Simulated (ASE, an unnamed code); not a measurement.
# Random fluorite-type alloy of CaF2 and CdF2 (96 atoms): cheaper and dearer calculations compared

One fixed geometry of random fluorite-type alloy of CaF2 and CdF2 (96 atoms) is solved on a ladder of settings. A setting counts as converged where the r.m.s. difference of forces stays under 1 % of the r.m.s. force.

Main program and level: unnamed code; Kohn-Sham DFT, PBE, PAW (set soft_2), plane waves.

### Step 1. The structure

The cell holds 96 atoms: 12 Ca, 64 F and 20 Cd. Its edges and angles: a = 10.835 Å, b = 10.835 Å, c = 10.835 Å, α = 90.0°, β = 90.0°, γ = 90.0°. It derives from CaF2 (fluorite-type) and CdF2, repeated 2×2×2. Fluorite-type CaF2, 2 x 2 x 2 conventional cells, 20 of 32 Ca sites given to Cd at random (x = 0.625), lattice by Vegard's rule (a = 5.417 Å); every coordinate displaced by a Gaussian of 0.09 Å.

Limits known from the start: The host structure and its lattice constant were typed by rule, without a check against the phase diagram. Only the Γ point is sampled, in a cell whose shortest periodic width is 11 Å.

### Step 2. Plane-wave single point

This run is the reference for what follows, at a cutoff of 420 eV.

input.yaml

```yaml
crystal:
  lattice:
    - [10.8348, 0.0, 0.0]
    - [0.0, 10.8348, 0.0]
    - [0.0, 0.0, 10.8348]
  atoms:
    - { symbol: Ca, position: [0.99782, 0.99576, 0.99432] }
    - { symbol: F, position: [0.12146, 0.12204, 0.12146] }
    - { symbol: F, position: [0.36887, 0.37628, 0.37204] }
    - { symbol: Cd, position: [0.99101, 0.24029, 0.23872] }
    - { symbol: F, position: [0.14026, 0.37775, 0.38031] }
    - { symbol: F, position: [0.36469, 0.1243, 0.1468] }
    - { symbol: Ca, position: [0.25046, 0.00271, 0.24392] }
    - { symbol: F, position: [0.39048, 0.12812, 0.36241] }
    - { symbol: F, position: [0.1203, 0.38624, 0.12994] }
    - { symbol: Ca, position: [0.25602, 0.24724, 0.98736] }
    - { symbol: F, position: [0.36764, 0.36022, 0.12773] }
    - { symbol: F, position: [0.11477, 0.11485, 0.37954] }
    - { symbol: Cd, position: [0.0058, 0.01061, 0.50084] }
    - { symbol: F, position: [0.13189, 0.12792, 0.6275] }
    - { symbol: F, position: [0.36178, 0.36516, 0.88162] }
    - { symbol: Cd, position: [0.00691, 0.24077, 0.76366] }
    - { symbol: F, position: [0.11571, 0.36646, 0.87479] }
    - { symbol: F, position: [0.37135, 0.11471, 0.62486] }
    - { symbol: Ca, position: [0.24949, 0.01209, 0.75578] }
    - { symbol: F, position: [0.37978, 0.11984, 0.87974] }
    - { symbol: F, position: [0.13232, 0.37534, 0.62427] }
    - { symbol: Cd, position: [0.24365, 0.25468, 0.50405] }
    - { symbol: F, position: [0.36787, 0.37835, 0.62572] }
    - { symbol: F, position: [0.12787, 0.11568, 0.88748] }
    - { symbol: Cd, position: [0.99983, 0.50107, 0.99977] }
    - { symbol: F, position: [0.13431, 0.62656, 0.12432] }
    - { symbol: F, position: [0.36596, 0.87569, 0.38027] }
    - { symbol: Ca, position: [0.00976, 0.74146, 0.26114] }
    - { symbol: F, position: [0.12275, 0.87317, 0.35761] }
    - { symbol: F, position: [0.36543, 0.6116, 0.12313] }
    - { symbol: Cd, position: [0.24467, 0.50503, 0.24592] }
    - { symbol: F, position: [0.36749, 0.6288, 0.37721] }
    - { symbol: F, position: [0.12422, 0.88938, 0.11373] }
    - { symbol: Cd, position: [0.25773, 0.757, 0.99985] }
    - { symbol: F, position: [0.36842, 0.86652, 0.11466] }
    - { symbol: F, position: [0.11483, 0.64801, 0.36893] }
    - { symbol: Cd, position: [0.00285, 0.4925, 0.49122] }
    - { symbol: F, position: [0.13211, 0.62356, 0.61962] }
    - { symbol: F, position: [0.37563, 0.85947, 0.88018] }
    - { symbol: Cd, position: [0.99787, 0.74319, 0.75959] }
    - { symbol: F, position: [0.13083, 0.87738, 0.86087] }
    - { symbol: F, position: [0.38585, 0.63724, 0.61778] }
    - { symbol: Cd, position: [0.24977, 0.50075, 0.74193] }
    - { symbol: F, position: [0.37553, 0.63615, 0.87017] }
    - { symbol: F, position: [0.13796, 0.88341, 0.62395] }
    - { symbol: Cd, position: [0.25378, 0.75575, 0.49459] }
    - { symbol: F, position: [0.37228, 0.88188, 0.63627] }
    - { symbol: F, position: [0.11464, 0.613, 0.87494] }
    - { symbol: Cd, position: [0.49669, 0.00661, 0.99868] }
    - { symbol: F, position: [0.62035, 0.12589, 0.1276] }
    - { symbol: F, position: [0.8714, 0.39795, 0.36866] }
    - { symbol: Ca, position: [0.49964, 0.24055, 0.2528] }
    - { symbol: F, position: [0.62087, 0.36882, 0.37544] }
    - { symbol: F, position: [0.87636, 0.12554, 0.13098] }
    - { symbol: Cd, position: [0.74386, 0.99807, 0.24209] }
    - { symbol: F, position: [0.8602, 0.12214, 0.37716] }
    - { symbol: F, position: [0.63181, 0.37304, 0.12572] }
    - { symbol: Cd, position: [0.74971, 0.23649, 0.99845] }
    - { symbol: F, position: [0.87485, 0.36173, 0.11663] }
    - { symbol: F, position: [0.61232, 0.12313, 0.36811] }
    - { symbol: Cd, position: [0.49616, 0.99811, 0.50351] }
    - { symbol: F, position: [0.61596, 0.10332, 0.63742] }
    - { symbol: F, position: [0.87812, 0.36112, 0.89018] }
    - { symbol: Ca, position: [0.50776, 0.23952, 0.7341] }
    - { symbol: F, position: [0.63764, 0.36718, 0.87617] }
    - { symbol: F, position: [0.87736, 0.12511, 0.62401] }
    - { symbol: Cd, position: [0.747, 0.99729, 0.74833] }
    - { symbol: F, position: [0.87415, 0.13204, 0.87108] }
    - { symbol: F, position: [0.61038, 0.3649, 0.63058] }
    - { symbol: Ca, position: [0.74846, 0.26027, 0.48442] }
    - { symbol: F, position: [0.88719, 0.35922, 0.62495] }
    - { symbol: F, position: [0.62557, 0.12223, 0.86553] }
    - { symbol: Cd, position: [0.50324, 0.50059, 0.99202] }
    - { symbol: F, position: [0.62597, 0.6087, 0.14392] }
    - { symbol: F, position: [0.86587, 0.86132, 0.37675] }
    - { symbol: Ca, position: [0.50158, 0.74964, 0.24235] }
    - { symbol: F, position: [0.64169, 0.88365, 0.38459] }
    - { symbol: F, position: [0.86688, 0.62231, 0.13268] }
    [... 12 atom lines left out ...]
    - { symbol: Ca, position: [0.75948, 0.50501, 0.75306] }
    - { symbol: F, position: [0.86931, 0.62684, 0.88035] }
    - { symbol: F, position: [0.62566, 0.88562, 0.61244] }
    - { symbol: Ca, position: [0.75457, 0.7508, 0.49059] }
    - { symbol: F, position: [0.87036, 0.87526, 0.62238] }
    - { symbol: F, position: [0.62962, 0.61923, 0.87473] }
kpoints:
  mp_grid: { grid: [1, 1, 1] }
hamiltonian:
  xc: pbe
scf:
  occupations: { method: fixed }
output:
  forces: true
  stress: true
  populations: true
  dos:
    method: { smearing: { sigma: 0.1 } }
    de: 0.1
    projected: { site_lists: { Ca: [Ca], Cd: [Cd], F: [F] } }
  eigenvalues: true
  bader: true
  write_density: true
  write_potential: true
  volumetric_format: npy
  elf: true
```

Run with:

```
dft run input.yaml --threads 8 --pin off --max-ram 15872MiB --backend cpu --events-out ev --progress --plain --runs-dir out
```

Numbers of over 12 decimals in the logs are rounded to 6 here.

The program printed:

```text
Engine: dft, aarch64-unknown-linux-gnu
Pseudopotentials: kind: paw
Pseudopotential: Ca, paw, valence charge 10, recommended cutoff 420 eV (normal), Ca.paw
Pseudopotential: F, paw, valence charge 7, recommended cutoff 420 eV (normal), F.paw
Pseudopotential: Cd, paw, valence charge 20, recommended cutoff 420 eV (normal), Cd.paw
[... 5 lines on functional and potentials left out ...]
Crystal: 96 atoms, lattice volume = 1271.928 Å³
Basis set: ecut = 420 eV, 24837 PW (Γ), exchange–correlation on 150×150×150 points (8 copies of the dense FFT grid, shifted against one another)
Bands: 581, of which v1, the nominal top of the filled ones, is band 484 counted from 1 (483 counted from 0)
Symmetry: 1 space group operations
Space group: P1 (ITA 1), of the structure as read, at distance tolerance 1.1e-4 Å
k-points: 1
[... 7 lines on functional and potentials left out ...]
Initial density: superposition of atomic densities (neutral atoms: chi_scale 0, normalization atom), corrected by the library's trained network
Initial wavefunctions: pseudopotential atomic-orbital guess
Functional: x = pbe(κ = 0.804, μ = 0.219515), c = pbe(β = 0.066725)
SCF iter   1: F=—  HF=-238712.065801 eV  |F-HF|=—  |Δ(HF+E_count)|=         —  Δρ=1.37e-3  dr2=2.07e-2  ethr=1.77e-3  ⟨swp⟩=5.0  Hψ=1800  notcnv=0  defer=95
preconditioner: auto → Resta (q_TF=auto, 2.607 Å⁻¹)  ε∞=4.3  [insulator: Δε(μ)=3.320 eV  Ē_g=16.058 eV  n_scr=388 (ndim 8)  ℏωp=29.2 eV  f_vac=0.133  ε∞_Penn≈4.3]
SCF iter   2: F=—  HF=-238712.071201 eV  |F-HF|=—  |Δ(HF+E_count)|=   5.40e-3  Δρ=6.61e-4  dr2=5.74e-3  ethr=2.14e-6  ⟨swp⟩=2.0  Hψ=1063  notcnv=0  defer=95
SCF iter   3: F=—  HF=-238712.073125 eV  |F-HF|=—  |Δ(HF+E_count)|=   1.92e-3  Δρ=2.85e-4  dr2=1.85e-3  ethr=5.93e-7  ⟨swp⟩=2.0  Hψ=685  notcnv=0  defer=95
SCF iter   4: F=—  HF=-238712.072967 eV  |F-HF|=—  |Δ(HF+E_count)|=   1.57e-4  Δρ=9.39e-5  dr2=1.42e-4  ethr=1.91e-7  ⟨swp⟩=2.0  Hψ=785  notcnv=0  defer=95
SCF iter   5: F=—  HF=-238712.073106 eV  |F-HF|=—  |Δ(HF+E_count)|=   1.39e-4  Δρ=5.91e-5  dr2=2.90e-5  ethr=1.47e-8  ⟨swp⟩=2.0  Hψ=873  notcnv=0  defer=90
SCF iter   6: F=—  HF=-238712.069179 eV  |F-HF|=—  |Δ(HF+E_count)|=   3.93e-3  Δρ=2.30e-5  dr2=4.69e-6  ethr=3.00e-9  ⟨swp⟩=2.0  Hψ=884  notcnv=0  defer=90
SCF iter   7: F=—  HF=-238712.069181 eV  |F-HF|=—  |Δ(HF+E_count)|=   2.59e-6  Δρ=7.47e-6  dr2=5.99e-7  ethr=4.85e-10  ⟨swp⟩=2.0  Hψ=873  notcnv=0  defer=90
SCF iter   8: F=—  HF=-238712.069182 eV  |F-HF|=—  |Δ(HF+E_count)|=   9.62e-7  Δρ=4.84e-6  dr2=2.00e-7  ethr=6.19e-11  ⟨swp⟩=2.0  Hψ=898  notcnv=0  defer=90
SCF iter   9: F=-238712.069182 eV  HF=-238712.069182 eV  |F-HF|=1.24e-8  |Δ(HF+E_count)|=   4.70e-8  Δρ=1.54e-6  dr2=2.00e-8  ethr=1.03e-11  ⟨swp⟩=18.0  Hψ=4709  notcnv=0
SCF 1 converged in 9 iterations: F = -238712.069182 eV  dr2 = 2.00e-8
  greatest PAW one-centre occupation: 1.001 electrons in one spin orbital (limit 2), on the Cd atom at site 78 (counted from 0), in its partial waves of l = 1
SCF converged after 9 iterations
Free energy (F): -238712.069182 eV
Harris-Foulkes:  -238712.069182 eV  (|F-HF|=1.24e-8)
Internal energy: -238712.069182 eV  (E = F + TS)
E sigma→0 (E₀):  -238712.069182 eV
Fermi energy:    5.830958 eV
--- Per-component energies (eV) ---
  E_band       = -12109.681093
  E_kinetic    = 26737.054870
  E_local      = -113492.873814  (includes V_loc(G=0)·N_el)
  E_nonlocal   = 6211.457163
  E_hartree    = 48705.161593
  E_xc         = -10301.452233
  E_vxc        = -13048.997157  (∫ρ·V_xc dr)
  E_paw        = -104877.860868  (= ΣΔE_a)
  E_vpaw       = -15926.769417  (= ΣTr[D̂ρ^β])
  E_aug_tail   = 0.132210  (compensation charges beyond the density's cutoff)
  E_ewald      = -91693.688103
  E_smearing   = -0.000000  (= −TS)
  E_closure    = -0.000000  (closes the sum)
  Σ components = -238712.069182   (vs F -238712.069182, Δ=0.00e0)
--- Forces (eV/Å), atoms counted from 1 ---
  atom   1  Ca     0.04998095    -0.09613318     0.39808535
  atom   2  F     -0.00544981     0.57991733     0.22115213
  atom   3  F      0.52713156    -0.03046376     0.49665967
  atom   4  Cd     0.95732225     0.93502970     0.69606864
  atom   5  F     -1.10066334     0.03593547    -0.33058531
  atom   6  F      0.71518070    -0.06263882    -2.16678253
  atom   7  Ca    -0.86053422    -0.57944020     0.79874500
  atom   8  F     -1.67776816    -0.85215657     1.87221495
  atom   9  F     -0.20403350    -0.62479635    -0.16012875
  atom  10  Ca    -1.06534051    -0.05403496     2.15221320
  atom  11  F      0.41195259     0.42798814    -0.39615747
  atom  12  F      0.74233478     1.08028014    -0.77003405
  atom  13  Cd    -1.08591674    -1.58545073     0.53019515
  atom  14  F     -0.20420472     0.29215259     0.32870638
[...]
atom  95  F      0.50599982     0.06294594     0.64370419
  atom  96  F     -0.40443100     0.23764367    -0.01625611
  max |Σ_I F_I| component: 1.02e-4 eV/Å
--- Stress (GPa, compression-positive) ---
        7.236656       0.339671      -0.197323
        0.339671       7.206121      -0.712660
       -0.197323      -0.712660       6.956848
  P = ⅓ Tr σ = 7.1332 GPa (71.332 kbar)
--- Band table (eV) ---
  k-point 0: bands = ["-93.8369", "-93.6628", "-93.4435", "-93.4273", [... 565 levels ...], "16.1547", "16.2121", "16.2504", "16.2835", "16.3424", "16.4102", "16.4637", "16.4906", "16.5505", "16.6203", "16.6507", "16.7274"]
--- Löwdin populations: 96 sites ---
  site symbol       q [e]
     0     Ca      8.2660
     1      F      7.7491
     2      F      7.7328
[...]
95      F      7.7166
  spilling = 0.005462 (of n_electrons = 968.000000)
--- Bader charges: 96 sites ---
  site symbol  charge [e]  shift [e]
     0     Ca      1.6491     0.0007
     1      F     -0.7977     0.0006
     2      F     -0.7827     0.0006
[...]
95      F     -0.7572     0.0009
  estimated error of the sums over rays = 3.9e-4 e
```

The job ended after 92 s (8 threads of Arm Neoverse V1, shared host; peak memory 2.1 GiB; 12 min of CPU time).

In the SCF lines HF is the Harris–Foulkes energy and dr2 the Hartree energy of the density residual, in eV; the loop may stop once dr2 is under the threshold and the program's other checks hold. Hψ counts applications of the Hamiltonian.

Numbers from this run:

```
free energy                                      : -238712.0692 eV
free energy per atom                             : -2486.5841 eV/atom
SCF cycles                                       : 9
pressure                                         : 7.133 GPa
r.m.s. force component                           : 0.8303 eV/Å
longest force                                    : 4.333 eV/Å
Fermi energy                                     : 5.831 eV
gap (highest filled to lowest empty level) : 3.284 eV
spilling of the projection                       : 0.005462
```

The r.m.s. force component of 0.83 eV/Å and the pressure of 7.1 GPa set the scale for the differences below.

### Step 3. Support functions medium

With localised support functions most steps grow linearly with size, though the diagonalisation grows faster unless the density matrix is cut; this run measures error and cost at this size. Besides, the program derives a nominal cutoff of 631 eV for this run, against the reference's 420.

This step: Kohn-Sham DFT, PBE, PAW (set soft_2), localised support functions (medium) (unnamed code).

input.yaml, the sections that differ from step 2:

```yaml
scf:
  occupations: { method: fixed }
  eigensolver: { kind: { support_functions: { accuracy: medium } } }
  max_iter: 150
output:
  forces: true
  stress: true
  populations: true
  dos:
    method: { smearing: { sigma: 0.1 } }
    de: 0.1
    projected: { site_lists: { Ca: [Ca], Cd: [Cd], F: [F] } }
  eigenvalues: true
# crystal, kpoints, hamiltonian: as in step 2
```

The program printed:

```text
Warning: scf.eigensolver.kind.support_functions: disabling space-group detection — the functions' gradient is summed over unrotated k-points, so no spatial operation reduces the k-mesh or symmetrises the density; time reversal is kept, so that k and −k are solved as one point where they differ and the mesh holds both, and exact exchange and, on two spinor components, a DFT+U term hold to it where the run has them: [...]
Warning: basis.ecutwfc = 631 eV, auto-derived: no grid that the accuracy of the support functions lays serves the files at the lower one that their records recommend; a deck with other species or settings can derive another value
settings of this run that can trade accuracy for cost: scf.eigensolver.kind.support_functions [...]
[...]
Crystal: 96 atoms, lattice volume = 1271.928 Å³
Basis set: ecut = 631 eV, 45817 PW (Γ), exchange–correlation on 180×180×180 points (8 copies of the dense FFT grid, shifted against one another)
Bands: 581, of which v1, the nominal top of the filled ones, is band 484 counted from 1 (483 counted from 0)
Symmetry: 1 space group operations
k-points: 1
[...]
SCF iter   1: F=—  HF=-238766.860143 eV  |F-HF|=—  |Δ(HF+E_count)|=         —  Δρ=1.40e-1  dr2=2.64e2  ethr=1.00e-1
[...]
SCF iter  12: F=—  HF=-238712.587547 eV  |F-HF|=—  |Δ(HF+E_count)|=   5.55e-3  Δρ=1.29e-5  dr2=6.51e-6  ethr=2.70e-9  κ⁻¹=2.3e-7(r=7)
SCF iter  13: F=-238712.596689 eV  HF=-238712.596689 eV  |F-HF|=7.16e-7  |Δ(HF+E_count)|=   9.14e-3  Δρ=1.22e-5  dr2=1.47e-6  ethr=6.72e-10
SCF 1 converged in 13 iterations: F = -238712.662041 eV  dr2 = 1.47e-6
[...]
output.dos: on the support functions the solved levels are converged up to 9.335 eV from the Fermi level, so that the curves end at 8.724 eV, below the run's highest bands: a larger scf.n_extra_bands or scf.max_iter (beside forces or a stress its default or more) can extend them
SCF converged after 13 iterations
Stability not checked: this state was not tested for a lower state beside it, because the mixer in use, unlike msr1, does not test its closes by its own steps (another_mixer; see scf.mixing.algorithm and scf.lower_state_search)
Free energy (F): -238712.662041 eV
[...]
Internal energy: -238712.662041 eV  (E = F + TS)
E sigma→0 (E₀):  -238712.662041 eV
Fermi energy:    5.832068 eV
[...]
Σ components = -238712.662041   (vs F -238712.662041, Δ=0.00e0)
--- Forces (eV/Å), atoms counted from 1 ---
  atom   1  Ca     0.04958231    -0.09628046     0.39859620
  atom   2  F     -0.00574404     0.57989081     0.22138815
  atom   3  F      0.52815076    -0.03060520     0.49691432
  atom   4  Cd     0.95719494     0.93402655     0.69542430
[...]
atom  96  F     -0.40471199     0.23697188    -0.01656433
  max |Σ_I F_I| component: 2.70e-3 eV/Å
--- Stress (GPa, compression-positive) ---
        7.229979       0.339548      -0.197527
        0.339548       7.201757      -0.712379
       -0.197527      -0.712379       6.951253
  P = ⅓ Tr σ = 7.1277 GPa (71.277 kbar)
--- Band table (eV) ---
[...]
--- Löwdin populations: 96 sites ---
  site symbol       q [e]
     0     Ca      8.2662
     1      F      7.7484
     2      F      7.7322
[...]
95      F      7.7159
  spilling = 0.005498 (of n_electrons = 968.000000)
[...]
```

Elapsed: 2.5 min, on 8 threads; peak memory 5 GiB.

The program notes that the band table was not solved further than the SCF left it and it switched symmetry off.

Keys that differ from the reference: support_functions.accuracy = "medium" and scf.max_iter = 150.

Forces differ from the reference by 0.76 meV/Å r.m.s., 0.092 % of their size, well within a tolerance of 1 %; the energy by -6.2 meV/atom. It took 2.5 min and 13 cycles; the reference's time can't be set against it, since the two runs asked for unlike analyses.

### Step 4. Cutoff 600 eV

The basis is enlarged, to see how much basis error the reference still holds. It goes from 420 to 600 eV.

This step: Kohn-Sham DFT, PBE, PAW (set soft_2), plane waves (unnamed code).

input.yaml: that of step 3 with these lines changed.

```diff
@@ -13,4 +13,2 @@
   occupations: { method: fixed }
-  eigensolver: { kind: { support_functions: { accuracy: medium } } }
-  max_iter: 150
 output:
@@ -24 +22,3 @@
   eigenvalues: true
+basis:
+  ecutwfc: "600 eV"
```

The program printed:

```text
[...]
Crystal: 96 atoms, lattice volume = 1271.928 Å³
Basis set: ecut = 600 eV, 42499 PW (Γ), exchange–correlation on 180×180×180 points (8 copies of the dense FFT grid, shifted against one another)
Bands: 581, of which v1, the nominal top of the filled ones, is band 484 counted from 1 (483 counted from 0)
Symmetry: 1 space group operations
[...]
k-points: 1
[...]
SCF iter   1: F=—  HF=-238712.478649 eV  |F-HF|=—  |Δ(HF+E_count)|=         —  Δρ=1.73e-3  dr2=2.36e-2  ethr=1.77e-3  ⟨swp⟩=5.0  Hψ=1800  notcnv=0  defer=95
[...]
SCF iter   8: F=—  HF=-238712.485519 eV  |F-HF|=—  |Δ(HF+E_count)|=   8.64e-7  Δρ=3.78e-6  dr2=1.31e-7  ethr=1.03e-11  ⟨swp⟩=14.0  Hψ=3651  notcnv=0
SCF iter   9: F=-238712.485520 eV  HF=-238712.485520 eV  |F-HF|=6.64e-9  |Δ(HF+E_count)|=   6.27e-8  Δρ=1.48e-6  dr2=1.98e-8  ethr=1.03e-11  ⟨swp⟩=5.0  Hψ=1878  notcnv=0
SCF 1 converged in 9 iterations: F = -238712.485520 eV  dr2 = 1.98e-8
[...]
SCF converged after 9 iterations
Free energy (F): -238712.485520 eV
[...]
Internal energy: -238712.485520 eV  (E = F + TS)
E sigma→0 (E₀):  -238712.485520 eV
Fermi energy:    5.831123 eV
[...]
Σ components = -238712.485520   (vs F -238712.485520, Δ=0.00e0)
--- Forces (eV/Å), atoms counted from 1 ---
  atom   1  Ca     0.04982996    -0.09585088     0.39784614
  atom   2  F     -0.00534475     0.57973751     0.22121566
  atom   3  F      0.52777655    -0.03053300     0.49648853
  atom   4  Cd     0.95736441     0.93461089     0.69682089
[...]
atom  96  F     -0.40467599     0.23736693    -0.01695638
  max |Σ_I F_I| component: 5.03e-5 eV/Å
--- Stress (GPa, compression-positive) ---
        7.234689       0.339931      -0.197752
        0.339931       7.205714      -0.713106
       -0.197752      -0.713106       6.955192
  P = ⅓ Tr σ = 7.1319 GPa (71.319 kbar)
--- Band table (eV) ---
[...]
--- Löwdin populations: 96 sites ---
  site symbol       q [e]
     0     Ca      8.2662
     1      F      7.7484
     2      F      7.7322
[...]
95      F      7.7159
  spilling = 0.005500 (of n_electrons = 968.000000)
```

Run time: 32 s. Hardware: 8 threads; peak memory 3.3 GiB; 3.9 min of CPU time.

Forces differ from the reference by 0.58 meV/Å r.m.s., 0.070 % of their size, well within a tolerance of 1 %; the energy by -4.3 meV/atom.

(Continued in part 2 of 3.)

[Logs are printed without paths, hosts, clocks, repeated set-up lines and the standing remarks that a program may print on its own settings, such as how far it seeks lower states.]

[Hosts, paths, dates, database ids (printed as entryN), source tags and the programs' standing remarks are cut or masked in the printed files.]
